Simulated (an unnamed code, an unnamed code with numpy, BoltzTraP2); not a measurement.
# Strain and the band edges of Na3TeBr (invented, antiperovskite type), part 2 of 2

What does a small strain do to the gap and valleys of Na3TeBr (invented, antiperovskite type)? The cell was relaxed beforehand at this level; its volume lies 26.6 % under that of the starting entry.

unnamed code; DFT PBE, scalar-relativistic, plane waves, PAW.

So far. Step 6 (Strained cell: along z, +0.5 %): At this level the gap is 2.41 eV on the k-mesh of the self-consistent run, which can miss the band edges. Step 7 (Strained cell: along z, -0.5 %): The run ends at a pressure of 0.06 GPa.

## (8) Strained cell: shear along [111], +0.5 %

A shear along [111] gives the trigonal potential and C44.

The cell differs from the one that the last finished run ended in (c 5.799 → 5.829 Å, α 90.0 → 89.4°, β 90.0 → 89.4°, γ 90.0 → 89.4°).

input.yaml

```yaml
crystal:
  lattice:
    - [5.8284402674, 0.0291422013, 0.0291422013]
    - [0.0291422013, 5.8284402674, 0.0291422013]
    - [0.0291422013, 0.0291422013, 5.8284402674]
  atoms:
    - { symbol: Br, position: [0.0, 0.0, 0.0] }
    - { symbol: Te, position: [0.5, 0.5, 0.5] }
    - { symbol: Na, position: [0.5, 0.5, 0.0] }
    - { symbol: Na, position: [0.5, 0.0, 0.5] }
    - { symbol: Na, position: [0.0, 0.5, 0.5] }
kpoints:
  mp_grid: { grid: [4, 4, 4] }
hamiltonian:
  xc: pbe
scf:
  occupations: { method: gaussian, width: 0.01 }
  n_extra_bands: 9
output:
  forces: true
  stress: true
  eigenvalues: true
  eigenstates: { kpoints: [[0.0, 0.0, 0.0], [0.0, 0.0, 0.0]] }
  write_potential: true
  volumetric_format: npy
```

Run with:

```
$ dft run input.yaml --threads 4 --pin off --max-ram 9216MiB --backend cpu --events-out ev --progress --plain --runs-dir out
```

Numbers of over 12 decimals in the logs are rounded to 6 here.

What it wrote:

```text
[...]
Crystal: 5 atoms, lattice volume = 197.981 Å³
Basis set: ecut = 420 eV, 3881 PW (Γ), exchange–correlation on 80×80×80 points (8 copies of the dense FFT grid, shifted against one another)
Bands: 34, of which v1, the nominal top of the filled ones, is band 25 counted from 1 (24 counted from 0)
Symmetry: 12 space group operations
[...]
k-points: 13 of 64
[...]
k-point 0: bands = [... 21 lower, -0.2037, 0.4855, 0.5257, 0.5257, 2.9268, 5.0074, 5.0074, 7.6234, ... 5 higher]
  k-point 1: bands = [... 21 lower, -0.1273, 0.1072, 0.4185, 0.4390, 3.6139, 5.2733, 5.4253, 7.0330, ... 5 higher]
  k-point 2: bands = [... 21 lower, -0.0091, -0.0039, 0.2946, 0.3089, 4.6121, 5.1857, 5.8582, 6.4031, ... 5 higher]
  k-point 12: bands = [... 21 lower, -0.1907, -0.1907, -0.1791, -0.1791, 5.5007, 5.5846, 5.5846, 6.8812, ... 5 higher]
[key lines of the parts left out:]
SCF converged after 6 iterations
Free energy (F): -14227.218671 eV
Fermi energy:    1.726245 eV
P = ⅓ Tr σ = -0.0068 GPa (-0.068 kbar)
```

The job ended after 0.8 s (4 threads of AMD EPYC 9R45, shared host; peak memory 0.57 GiB; 2.6 s of CPU time).

From the run's Fermi level; bands 1 to 25 are filled. Levels at the listed points:

```csv
k1,k2,k3,band 23 (eV),band 24 (eV),band 25 (eV),band 26 (eV),band 27 (eV),band 28 (eV)
0,0,0,-1.241,-1.2,-1.2,1.2,3.281,3.281
0,0,0,-1.241,-1.2,-1.2,1.2,3.281,3.281
```

The run ends at a pressure of -0.01 GPa.

## (9) Strained cell: shear along [111], -0.5 %

The same strain reversed: the difference of the two runs gives the linear term.

The cell differs from the one that the last finished run ended in (α 89.4 → 90.6°, β 89.4 → 90.6°, γ 89.4 → 90.6°).

input.yaml: that of step 8 with these lines changed.

```diff
@@ -2,5 +2,5 @@
   lattice:
-    - [5.8284402674, 0.0291422013, 0.0291422013]
-    - [0.0291422013, 5.8284402674, 0.0291422013]
-    - [0.0291422013, 0.0291422013, 5.8284402674]
+    - [5.8284402674, -0.0291422013, -0.0291422013]
+    - [-0.0291422013, 5.8284402674, -0.0291422013]
+    - [-0.0291422013, -0.0291422013, 5.8284402674]
   atoms:
```

What it wrote:

```text
[...]
Crystal: 5 atoms, lattice volume = 197.981 Å³
Basis set: ecut = 420 eV, 3863 PW (Γ), exchange–correlation on 80×80×80 points (8 copies of the dense FFT grid, shifted against one another)
Bands: 34, of which v1, the nominal top of the filled ones, is band 25 counted from 1 (24 counted from 0)
Symmetry: 12 space group operations
[...]
k-points: 13 of 64
[...]
k-point 0: bands = [... 21 lower, -0.2091, 0.4983, 0.4983, 0.5403, 2.9267, 5.0074, 5.0074, 7.6235, ... 5 higher]
  k-point 1: bands = [... 21 lower, -0.1273, 0.1071, 0.4173, 0.4401, 3.6138, 5.2733, 5.4253, 7.0306, ... 5 higher]
  k-point 2: bands = [... 21 lower, -0.0087, -0.0041, 0.2942, 0.3092, 4.6121, 5.1857, 5.8581, 6.4030, ... 5 higher]
  k-point 12: bands = [... 21 lower, -0.1910, -0.1910, -0.1902, -0.1662, 5.5282, 5.5282, 5.6132, 6.9174, ... 5 higher]
[key lines of the parts left out:]
SCF converged after 6 iterations
Free energy (F): -14227.218652 eV
Fermi energy:    1.733500 eV
P = ⅓ Tr σ = -0.0069 GPa (-0.069 kbar)
```

Wall time 0.79 s (4 threads); peak memory 0.57 GiB.

From the run's Fermi level; bands 1 to 25 are filled. Levels at the listed points:

```csv
k1,k2,k3,band 23 (eV),band 24 (eV),band 25 (eV),band 26 (eV),band 27 (eV),band 28 (eV)
0,0,0,-1.235,-1.235,-1.193,1.193,3.274,3.274
0,0,0,-1.235,-1.235,-1.193,1.193,3.274,3.274
```

The run ends at a pressure of -0.01 GPa.

## (10) Deformation potentials

Levels of different cells share no zero. Differences between bands need none; single edges are taken against the potential at the nuclei and a deep semicore band.

This step: DFT PBE, scalar-relativistic, plane waves, PAW (unnamed code with numpy post-processing).

This step gave:

```yaml
bulk_modulus: 12.8 GPa
conduction_volume_potential: 0.709 eV, from the deepest semicore band
valence_volume_potential: 1.888 eV, from the deepest semicore band
c11: 33.6 GPa
c12: 2.4 GPa
c44: 2.6 GPa
shear_deformation_potential_b: 0.037 eV (Bir-Pikus, valence band at Γ)
shear_deformation_potential_d: -1.582 eV (Bir-Pikus, valence band at Γ)
effective_acoustic_potentials: 0.71, 2.7 eV, electrons and holes, as the scattering model takes them: the volume part, with a shear part where a uniaxial potential or b and d were obtained; below cubic symmetry the r.m.s. over the strain directions that were run, each counted once
volume_deformation_potential_of_the_gap: -1.179 eV, dE_gap/dlnV
pressure_coefficient_of_the_gap: 92.3 meV/GPa
```

Central differences at +-0.005; hydro per unit volume strain; trig: xy = yz = xz; mean over a degenerate set; potential at the nuclei: smooth potential under a Gaussian of 0.2 Å, mean over atoms; neither reference gives absolute potentials. Deformation, by row:

```csv
strain,band,point,kx (Å⁻¹),ky (Å⁻¹),kz (Å⁻¹),"dE/d(strain), from the electrostatic potential at the nuclei (eV)",the same from the deepest semicore band (eV),lowest branch less the mean (eV),highest branch less the mean (eV)
hydro,conduction,Γ,0,0,0,-0.232,0.709,-,-
hydro,valence,Γ,0,0,0,0.947,1.888,0,0
zz,conduction,Γ,0,0,0,-0.292,1.213,-,-
zz,valence,Γ,0,0,0,0.917,2.421,-0.037,0.074
trig,conduction,Γ,0,0,0,0.004,0.006,-,-
trig,valence,Γ,0,0,0,0.001,0.004,-5.481,2.741
```

One per cent more volume, by uniform scaling, moves the gap of 2.42 eV by -12 meV.

## (11) Outcome

| Item | Value |
| --- | --- |
| bulk modulus | 12.8 GPa |
| conduction volume potential | 0.709 eV, from the deepest semicore band |
| valence volume potential | 1.888 eV, from the deepest semicore band |
| C11 | 33.6 GPa |
| C12 | 2.4 GPa |
| C44 | 2.6 GPa |
| shear deformation potential b | 0.037 eV (Bir-Pikus, valence band at Γ) |
| shear deformation potential d | -1.582 eV (Bir-Pikus, valence band at Γ) |
| effective acoustic potentials | 0.71, 2.7 eV, electrons and holes, as the scattering model takes them: the volume part, with a shear part where a uniaxial potential or b and d were obtained; below cubic symmetry the r.m.s. over the strain directions that were run, each counted once |
| volume deformation potential of the gap | -1.179 eV, dE_gap/dlnV |
| pressure coefficient of the gap | 92.3 meV/GPa |

**Reading.** The gap changes by -1.18 eV per unit of uniform volume strain, and by 92 meV per GPa of hydrostatic pressure. Uniform shrinking of the cell opens the gap. Differences between bands need no reference. Shifts of a single edge depend on the reference, and neither one used here is absolute. Spin–orbit coupling is left out, which can shift and split bands of the heavier elements. The structure was built on a prototype and is not known to exist; its stability against other structures was not tested. A zone-centre mode is imaginary: this structure is unstable and would distort.

[Launcher and loader lines and one remark on files are left out of these logs.]

[Logs are printed without paths, hosts, clocks, repeated set-up lines and the standing remarks that a program may print on its own settings, such as how far it seeks lower states.]

[Hosts, paths, dates, database ids (printed as entryN), source tags and the programs' standing remarks are cut or masked in the printed files.]
